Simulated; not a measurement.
**Simulated STM of Pt(111)-(2x1)-Ge surface alloy**

Aim: Tersoff-Hamann images and vacuum spectra of Pt(111)-(2x1)-Ge surface alloy.

Program: an electronic-structure code. Level of theory: plane-wave DFT, r2SCAN, built-in PAW, in the first sound run; inputs show where later runs differ. Results are calculated unless marked as measured.

## 1. Set-up

The cell holds 8 atoms: 7 Pt and 1 Ge. Its edges and angles: a = 5.544 Å, b = 2.772 Å, c = 24.090 Å, α = 90.0°, β = 90.0°, γ = 60.0°. Vacuum lies along c.

## 2. Relaxing the slab

The structure is relaxed first, because levels and dipoles at a surface follow the positions of the outer atoms.

Input file input.yaml:

```yaml
crystal:
  lattice:
    - [5.5437171645, 0.0, 0.0]
    - [1.3859292911, 2.4004999479, 0.0]
    - [0.0, 0.0, 24.0896391657]
  atoms:
    - { symbol: Pt, position: [0.0, 0.0, 0.3528487887] }
    - { symbol: Pt, position: [0.5, 0.0, 0.3528487887] }
    - { symbol: Pt, position: [0.16666667, 0.33333333, 0.446798434] }
    - { symbol: Pt, position: [0.66666667, 0.33333333, 0.446798434] }
    - { symbol: Pt, position: [0.33333333, 0.66666667, 0.5407480793] }
    - { symbol: Pt, position: [0.83333333, 0.66666667, 0.5407480793] }
    - { symbol: Pt, position: [0.0, 0.0, 0.6346977246] }
    - { symbol: Ge, position: [0.5, 0.0, 0.6471512113] }
kpoints:
  mp_grid: { grid: [6, 11, 1] }
hamiltonian:
  xc: r2scan
scf:
  occupations: { method: fermi_dirac, width: 0.1 }
  convergence: { dr2_threshold: 1.0e-08 }
efield:
  axis: 3
  dipole_correction: true
  ramp_position: 0.97
  ramp_width: 0.06
relax:
  f_tol: 0.015
  max_steps: 90
  constraints: [{ sites: [0, 1, 2, 3] }]
output:
  write_potential: true
  write_density: true
  volumetric_format: npy
```

Command:

```console
> dft run input.yaml --threads 4 --pin off --max-ram 6144MiB --backend cpu --events-out ev --progress --plain --runs-dir out
```

Numbers of over 12 decimals in the logs are rounded to 6 here.

The program printed:

```text
Warning: crystal.symmetry: narrowed to the stabiliser of the k-point mesh — unitary ops 2 → 1; excluded 1 operation that carries a point of the 6×11×1 mesh (shift [0, 0, 0]) off the mesh (the run samples exactly the mesh kpoints.mp_grid names, as under crystal.symmetry.detect: false, and its converged state has the mesh's symmetry, not the crystal's; ε∞, the Born charges and the force constants of a linear response (`dielectric:` by the response, `phonons.method: dfpt`) are averaged over those of the crystal's operations that the state keeps within a tolerance, where `mesh_tensors`, `unaveraged_element` or `gamma_mean_max_change_ev_ang2` stands beside them; [rest of the remark cut]
Engine: dft, aarch64-unknown-linux-gnu
Pseudopotentials: kind: paw
Pseudopotential: Pt, paw, valence charge 18, recommended cutoff 500 eV (meta_gga), Pt.paw
Pseudopotential: Ge, paw, valence charge 14, recommended cutoff 500 eV (meta_gga), Ge.paw
Functional definition: r2SCAN
  parameter k0 = 0.174
  parameter k1 = 0.065
  parameter a1 = 4.9479
  exchange = r2scan_x(k0 = k0, k1 = k1, a1 = a1)
  correlation = r2scan_c
Crystal: 8 atoms, lattice volume = 320.578 Å³
Basis set: ecut = 500 eV, 8057 PW (Γ), exchange–correlation on 180×96×720 points (64 copies of the dense FFT grid, shifted against one another)
Bands: 84, of which v1, the nominal top of the filled ones, is band 70 counted from 1 (69 counted from 0)
Symmetry: 1 space group operations
k-points: 34 of 66 (time reversal used)
Non-local potential: Pt, projectors of the file, l = 0: 3, l = 1: 2, l = 2: 2, l = 3: 1
Non-local potential: Ge, projectors of the file, l = 0: 2, l = 1: 2, l = 2: 3, l = 3: 1
PAW form: soft (Blöchl's): semilocal exchange-correlation on the pseudo side does not see the compensation charge
PAW frozen core: Pt, regenerated for the run's functional (the file was generated under x = pbe(κ = 0.804, μ = 0.219515), c = pbe(β = 0.066725))
PAW frozen core: Ge, regenerated for the run's functional (the file was generated under x = pbe(κ = 0.804, μ = 0.219515), c = pbe(β = 0.066725))
PAW one-centre angular grid: Pt, 590 points (default); XC on 160 Gauss nodes
PAW one-centre angular grid: Ge, 590 points (default); XC on 160 Gauss nodes
Initial density: superposition of atomic densities (neutral atoms: chi_scale 0, normalization atom), corrected by the library's trained network
Initial wavefunctions: pseudopotential atomic-orbital guess
Functional: x = r2scan, c = r2scan; τ floored in thin density (d = 2e-4 eV/Å³)
SCF iter   1: F=—  HF=-92058.566413 eV  |F-HF|=—  |Δ(HF+E_count)|=         —  Δρ=1.08e-2  dr2=9.39e-1  dr2_τ=8.82e-2  ethr=1.77e-3  p=0.076 e·Å  D=4.27e-2 V/Å  ΔV_dip=-1.03 eV  dr2_dipole=1.58e-1  V_vac-E_F(+/−)=4.63/5.66 eV  ⟨swp⟩=8.0  Hψ=12347  notcnv=0  defer=71
efield: sawtooth ramp at fractional position 0.9700 (set: `efield.ramp_position`, or a place that a band, a saddle search or an elastic batch's reference lends), width 0.0600; the density the first Hamiltonian is built on has a dipole p = 0.076 e·Å; the dipole correction subtracts the counter field D = 4.27e-2 V/Å, which shifts the + side's vacuum level by -1.03 eV against the − side's; the planar-averaged density in the ramp window peaks in size at 1.5e-5 e/Å³
preconditioner: auto → LDOS  [metal: Δε(μ)=0.003 eV  Ē_g=10.238 eV  σ=0.100 eV  W_gap=0.01  n_scr=58 (ndim 8)  ℏωp=19.0 eV  f_vac=0.564  D(μ)=10.15/eV (n_scr^D=58)  β→1.0]
SCF iter   2: F=—  HF=-92058.631676 eV  |F-HF|=—  |Δ(HF+E_count)|=   6.53e-2  Δρ=8.40e-3  dr2=2.74e-1  dr2_τ=3.59e-2  ethr=6.71e-4  p=0.069 e·Å  D=3.90e-2 V/Å  ΔV_dip=-0.94 eV  dr2_dipole=1.94e-2  V_vac-E_F(+/−)=4.71/5.65 eV  ⟨swp⟩=2.5  Hψ=5105  notcnv=0  defer=134
SCF iter   3: F=—  HF=-92058.573668 eV  |F-HF|=—  |Δ(HF+E_count)|=   5.80e-2  Δρ=1.96e-3  dr2=7.95e-2  dr2_τ=3.03e-3  ethr=1.96e-4  p=0.077 e·Å  D=4.32e-2 V/Å  ΔV_dip=-1.04 eV  dr2_dipole=1.01e-2  V_vac-E_F(+/−)=4.65/5.69 eV  ⟨swp⟩=3.0  Hψ=6629  notcnv=0  defer=134
SCF iter   4: F=—  HF=-92058.570314 eV  |F-HF|=—  |Δ(HF+E_count)|=   3.35e-3  Δρ=1.05e-3  dr2=1.09e-2  dr2_τ=2.56e-4  ethr=5.68e-5  p=0.076 e·Å  D=4.28e-2 V/Å  ΔV_dip=-1.03 eV  dr2_dipole=1.50e-3  V_vac-E_F(+/−)=4.70/5.73 eV  ⟨swp⟩=1.7  Hψ=3003  notcnv=0  defer=134
SCF iter   5: F=—  HF=-92058.569980 eV  |F-HF|=—  |Δ(HF+E_count)|=   3.34e-4  Δρ=3.28e-4  dr2=1.11e-3  dr2_τ=2.31e-5  ethr=7.79e-6  p=0.075 e·Å  D=4.24e-2 V/Å  ΔV_dip=-1.02 eV  dr2_dipole=1.39e-4  V_vac-E_F(+/−)=4.69/5.71 eV  ⟨swp⟩=2.4  Hψ=3823  notcnv=0  defer=134
SCF iter   6: F=—  HF=-92058.570003 eV  |F-HF|=—  |Δ(HF+E_count)|=   2.34e-5  Δρ=1.37e-4  dr2=1.96e-4  dr2_τ=5.03e-6  ethr=7.94e-7  p=0.075 e·Å  D=4.24e-2 V/Å  ΔV_dip=-1.02 eV  dr2_dipole=1.70e-7  V_vac-E_F(+/−)=4.69/5.71 eV  ⟨swp⟩=2.2  Hψ=3759  notcnv=0  defer=134
SCF iter   7: F=—  HF=-92058.569983 eV  |F-HF|=—  |Δ(HF+E_count)|=   2.00e-5  Δρ=7.54e-5  dr2=5.28e-5  dr2_τ=8.38e-7  ethr=1.40e-7  p=0.075 e·Å  D=4.24e-2 V/Å  ΔV_dip=-1.02 eV  dr2_dipole=4.88e-8  V_vac-E_F(+/−)=4.69/5.71 eV  ⟨swp⟩=2.1  Hψ=3805  notcnv=0  defer=134
SCF iter   8: F=—  HF=-92058.569985 eV  |F-HF|=—  |Δ(HF+E_count)|=   1.70e-6  Δρ=2.84e-5  dr2=7.39e-6  dr2_τ=1.82e-7  ethr=3.77e-8  p=0.075 e·Å  D=4.24e-2 V/Å  ΔV_dip=-1.02 eV  dr2_dipole=2.70e-8  V_vac-E_F(+/−)=4.69/5.71 eV  ⟨swp⟩=2.1  Hψ=3668  notcnv=0  defer=134
SCF iter   9: F=—  HF=-92058.570152 eV  |F-HF|=—  |Δ(HF+E_count)|=   1.67e-4  Δρ=7.23e-6  dr2=3.78e-7  dr2_τ=1.37e-8  ethr=5.28e-9  p=0.075 e·Å  D=4.24e-2 V/Å  ΔV_dip=-1.02 eV  dr2_dipole=4.07e-8  V_vac-E_F(+/−)=4.69/5.71 eV  ⟨swp⟩=2.1  Hψ=3882  notcnv=0  defer=134
SCF iter  10: F=—  HF=-92058.570152 eV  |F-HF|=—  |Δ(HF+E_count)|=   1.16e-7  Δρ=2.52e-6  dr2=3.41e-8  dr2_τ=2.35e-9  ethr=2.70e-10  p=0.075 e·Å  D=4.24e-2 V/Å  ΔV_dip=-1.02 eV  dr2_dipole=4.00e-10  V_vac-E_F(+/−)=4.69/5.71 eV  ⟨swp⟩=2.2  Hψ=4150  notcnv=0  defer=134
SCF iter  11: F=-92058.570152 eV  HF=-92058.570152 eV  |F-HF|=1.69e-9  |Δ(HF+E_count)|=   1.95e-8  Δρ=9.85e-7  dr2=4.30e-9  dr2_τ=4.05e-10  ethr=7.14e-12  p=0.075 e·Å  D=4.24e-2 V/Å  ΔV_dip=-1.02 eV  dr2_dipole=3.27e-12  V_vac-E_F(+/−)=4.69/5.71 eV  ⟨swp⟩=10.1  Hψ=20473  notcnv=0
SCF 1 converged in 11 iterations: F = -92058.570152 eV  dr2 = 4.30e-9
  greatest PAW one-centre occupation: 1.000 electrons in one spin orbital (limit 2), on the Pt atom at site 3 (counted from 0), in its partial waves of l = 0
relax step   1: F+E_penalty+E_count = -92058.57015178 eV  Δ(F+E_penalty+E_count) = +0.000e0 eV  max|allowed force component| = 8.572e-1 eV/Å  Δτ_max = 0.0000 Å  (11 SCF iters, accepted)
[...]
SCF 9 converged in 8 iterations: F = -92058.809115 eV  dr2 = 5.37e-9
relax step   9: F+E_penalty+E_count = -92058.80911547 eV  Δ(F+E_penalty+E_count) = -4.946e-5 eV  max|allowed force component| = 5.330e-3 eV/Å  Δτ_max = 0.0215 Å  (8 SCF iters, accepted)
NSCF: frozen V_eff on 34 k-points
the band table was solved once a step of the walk had ended and its energy, with any forces and stress, was formed, with the checks that follow a solve (15731 applications of the Hamiltonian). They found nothing against the state; the energy, forces and stress were not computed again (output.eigenvalues in the input reference)
iter 1 solved again at ethr=3.83e-12 eV; its pass at ethr=3.10e-3 eV (dr2=5.36e-9 eV) is discarded
SCF iter   1: F=—  HF=-92058.809115 eV  |F-HF|=—  |Δ(HF+E_count)|=         —  Δρ=9.58e-7  dr2=5.37e-9  dr2_τ=2.89e-10  ethr=3.83e-12  p=0.051 e·Å  D=2.86e-2 V/Å  ΔV_dip=-0.69 eV  dr2_dipole=4.66e-10  V_vac-E_F(+/−)=5.03/5.72 eV  ⟨swp⟩=2.2  Hψ=10049  notcnv=0
efield: sawtooth ramp at fractional position 0.9700 (kept from the solve that this one continues, or follows in the run), width 0.0600; the density the first Hamiltonian is built on has a dipole p = 0.051 e·Å; the dipole correction subtracts the counter field D = 2.86e-2 V/Å, which shifts the + side's vacuum level by -0.69 eV against the − side's; the planar-averaged density in the ramp window peaks in size at 5.2e-6 e/Å³
preconditioner: auto → LDOS  [metal: Δε(μ)=0.009 eV  Ē_g=10.363 eV  σ=0.100 eV  W_gap=0.02  n_scr=58 (ndim 8)  ℏωp=19.0 eV  f_vac=0.569  D(μ)=10.19/eV (n_scr^D=58)  β→1.0]
iter 2 met the thresholds in force, and the SCF goes on: an eigenvalue changes by 5.52 meV, over its tolerance of 3.16 meV (output.eigenvalues, Limitations)
SCF iter   2: F=-92058.809115 eV  HF=-92058.809115 eV  |F-HF|=3.33e-9  |Δ(HF+E_count)|=   6.32e-9  Δρ=7.24e-7  dr2=5.63e-9  dr2_τ=1.86e-10  ethr=3.83e-12  p=0.051 e·Å  D=2.86e-2 V/Å  ΔV_dip=-0.69 eV  dr2_dipole=2.02e-10  V_vac-E_F(+/−)=5.03/5.72 eV  ⟨swp⟩=10.0  Hψ=19763  notcnv=0
iter 3 met the thresholds in force, and the SCF goes on: an eigenvalue changes by 5.09 meV, over its tolerance of 3.16 meV (output.eigenvalues, Limitations)
SCF iter   3: F=-92058.809115 eV  HF=-92058.809115 eV  |F-HF|=1.16e-10  |Δ(HF+E_count)|=  5.82e-10  Δρ=2.96e-7  dr2=9.54e-10  dr2_τ=2.64e-11  ethr=3.83e-12  p=0.051 e·Å  D=2.86e-2 V/Å  ΔV_dip=-0.69 eV  dr2_dipole=9.82e-11  V_vac-E_F(+/−)=5.03/5.72 eV  ⟨swp⟩=7.6  Hψ=18883  notcnv=0
Mixer restart at iter 3: flushing history
SCF iter   4: F=-92058.809112 eV  HF=-92058.809116 eV  |F-HF|=3.63e-6  |Δ(HF+E_count)|=   4.40e-8  Δρ=6.75e-6  dr2=2.60e-6  dr2_τ=1.96e-8  ethr=1.00e-12  p=0.051 e·Å  D=2.87e-2 V/Å  ΔV_dip=-0.69 eV  dr2_dipole=1.05e-6  V_vac-E_F(+/−)=5.03/5.72 eV  ⟨swp⟩=3.0  Hψ=5916  notcnv=0  κ⁻¹=1.0e0(r=1)
SCF iter   5: F=-92058.809115 eV  HF=-92058.809115 eV  |F-HF|=2.95e-8  |Δ(HF+E_count)|=   4.13e-8  Δρ=1.17e-6  dr2=2.52e-8  dr2_τ=5.87e-10  ethr=1.00e-12  p=0.051 e·Å  D=2.86e-2 V/Å  ΔV_dip=-0.69 eV  dr2_dipole=4.96e-9  V_vac-E_F(+/−)=5.03/5.72 eV  ⟨swp⟩=3.3  Hψ=5287  notcnv=0  κ⁻¹=1.6e-3(r=2)
SCF iter   6: F=-92058.809115 eV  HF=-92058.809115 eV  |F-HF|=2.51e-8  |Δ(HF+E_count)|=  3.20e-10  Δρ=9.79e-7  dr2=2.53e-8  dr2_τ=4.02e-10  ethr=1.00e-12  p=0.051 e·Å  D=2.86e-2 V/Å  ΔV_dip=-0.69 eV  dr2_dipole=3.83e-10  V_vac-E_F(+/−)=5.03/5.72 eV  ⟨swp⟩=2.0  Hψ=4039  notcnv=0  κ⁻¹=3.2e-4(r=3)
SCF iter   7: F=-92058.809115 eV  HF=-92058.809115 eV  |F-HF|=2.59e-9  |Δ(HF+E_count)|=   1.05e-9  Δρ=5.07e-7  dr2=2.87e-9  dr2_τ=1.15e-10  ethr=1.00e-12  p=0.051 e·Å  D=2.86e-2 V/Å  ΔV_dip=-0.69 eV  dr2_dipole=1.39e-13  V_vac-E_F(+/−)=5.03/5.72 eV  ⟨swp⟩=7.8  Hψ=18685  notcnv=0
SCF 10 converged in 7 iterations: F = -92058.809115 eV  dr2 = 2.87e-9
NSCF: frozen V_eff on 34 k-points
the band table was solved once a step of the walk had ended and its energy, with any forces and stress, was formed, with the checks that follow a solve (12528 applications of the Hamiltonian). They found nothing against the state; the energy, forces and stress were not computed again (output.eigenvalues in the input reference)
WARN: The output density's exchange-correlation potential varies sharply where the density is thin. Do not read a vacuum level from v_tot or v_xc, or from such a field of the output density. On a cell that repeats whose density bears no net charge and no dipole along the vacuum's axis use v_es (v_loc + v_h of the components); under efield.dipole_correction with no amplitude use v_es + v_field, which holds any externa [...]
SCF converged after 7 iterations
an eigenvalue changed by more than its tolerance at an iteration that met the thresholds in force, so the SCF went on 2 times, its first undamped step at iteration 3: the last check found none over its tolerance
Free energy (F): -92058.809115 eV
Harris-Foulkes:  -92058.809115 eV  (|F-HF|=2.59e-9)
Internal energy: -92058.479561 eV  (E = F + TS)
E sigma→0 (E₀):  -92058.644338 eV
Entropy (-TS):   -0.329555 eV (-41.194 meV/atom)
Fermi energy:    4.937224 eV
Dipole field:    D = 0.028642 V/Å  (p = 0.050743 e·Å, saw-weighted, corrected)
Work function:   Φ+ = 5.0319 eV   Φ− = 5.7219 eV
Levels:          The Fermi level and band energies are counted from a zero that moves with the ramp; work functions are not
--- Per-component energies (eV) ---
  E_band       = -3497.852860
  E_kinetic    = 4573.458361
  E_local      = -226835.821537  (includes V_loc(G=0)·N_el)
  E_nonlocal   = 1835.507743
  E_hartree    = 110804.177242
  E_xc         = -1816.365501
  E_vxc        = -2426.896140  (∫ρ·V_xc dr)
  E_paw        = -68393.389226  (= ΣΔE_a)
  E_vpaw       = -2408.915038  (= ΣTr[D̂ρ^β])
  E_aug_tail   = 0.001086  (compensation charges beyond the density's cutoff)
  E_vtau       = 155.596259  (kinetic-family band-sum trace: ∫τ·v_τ [+ j·A + Jᵃ·Aᵃ] dr)
  E_efield     = 0.000727  (sawtooth field / dipole correction)
  E_vefield    = 0.873373  (∫n·V_field dr)
  E_ewald      = 87776.657773
  E_core_change = -2.706227  (= ΣΔE_core)
  E_smearing   = -0.329555  (= −TS)
  E_closure    = 0.000000  (closes the sum)
  Σ components = -92058.809115   (vs F -92058.809115, Δ=0.00e0)
--- Forces (eV/Å), atoms counted from 1 ---
  atom   1  Pt    -0.00325945     0.00314132    -0.41950098
  atom   2  Pt    -0.01053467     0.00432760    -0.24917665
  atom   3  Pt     0.14277401    -0.08382750     0.35032610
  atom   4  Pt    -0.12874342     0.07606247     0.31595701
  atom   5  Pt     0.00413578    -0.00242518     0.00534791
  atom   6  Pt    -0.00358982     0.00235652     0.00272222
  atom   7  Pt     0.00109348    -0.00055106    -0.00074075
  atom   8  Ge    -0.00187566     0.00091545    -0.00493550
  max |Σ_I F_I| component: 6.47e-7 eV/Å
--- Band table (eV; the first three rows and the last of 34) ---
  k-point 0: bands = [... 66 lower, 4.6227, 4.6285, 4.7266, 4.8584, 5.0563, 5.1531, 5.2466, 5.5885, ... 10 higher]
  k-point 1: bands = [... 66 lower, 4.1122, 4.3014, 4.6625, 4.6988, 4.8197, 4.9941, 5.2048, 6.2914, ... 10 higher]
  k-point 2: bands = [... 66 lower, 3.8241, 4.0733, 4.3571, 4.7586, 4.9848, 5.1849, 5.5406, 7.1194, ... 10 higher]
  k-point 33: bands = [... 66 lower, 4.7315, 5.0127, 5.1174, 5.8932, 6.2580, 6.8563, 7.9317, 8.3387, ... 10 higher]
--- Relaxed structure (9 steps of the walk, 9 accepted, 0 SCFs on fresh bases) ---
  F+E_penalty+E_count = -92058.80911547 eV   max|allowed force component| = 5.330e-3 eV/Å
  atoms:
    - { symbol: Pt, position: [0.0, 0.0, 0.352849] }
    - { symbol: Pt, position: [0.5, 0, 0.352849] }
    - { symbol: Pt, position: [0.166667, 0.333333, 0.446798] }
    - { symbol: Pt, position: [0.666667, 0.333333, 0.446798] }
    - { symbol: Pt, position: [0.330229, 0.669413, 0.548246] }
    - { symbol: Pt, position: [0.828129, 0.672938, 0.539189] }
    - { symbol: Pt, position: [-0.083104, 0.085081, 0.636300] }
    - { symbol: Ge, position: [0.441676, 0.057854, 0.637271] }
```

Wall time 7.7 min (4 threads of Arm Neoverse V2, shared host); peak memory 2.3 GiB.

Relaxation path:

```tsv
step	energy less that of the first step (eV)	largest force component (eV/Å)
1	0.0000	0.8572
2	-0.1697	0.3733
3	-0.2090	0.2691
4	-0.2221	0.1531
5	-0.2318	0.0942
6	-0.2374	0.0591
7	-0.2388	0.0220
8	-0.2389	0.0070
9	-0.2390	0.0053
```

The atoms that moved most (Å):

```tsv
atom	dx	dy	dz	length
Pt7	-0.343	0.204	0.039	0.401
Ge8	-0.243	0.139	-0.238	0.368
Pt5	-0.013	0.007	0.181	0.181
Pt6	-0.020	0.015	-0.038	0.045
```

Numbers from this step:

- energy at zero smearing: -92058.6443 eV
- work function, upper face: 5.032 eV
- work function, lower face: 5.722 eV
- dipole along the normal: 0.05074 e·Å
- step between the vacuum levels: -0.6900 eV

The relaxation took 9 steps and lowered the energy by 0.24 eV; the largest force on the free atoms ends at 0.0053 eV/Å.

The work function of the upper face is 5.03 eV.

[end of part 1 of 3]

[Logs are printed without paths, hosts, clocks, repeated set-up lines and the standing remarks that a program may print on its own settings, such as how far it seeks lower states.]

[Hosts, paths, dates, database ids (printed as entryN), source tags and the programs' standing remarks are cut or masked in the printed files.]
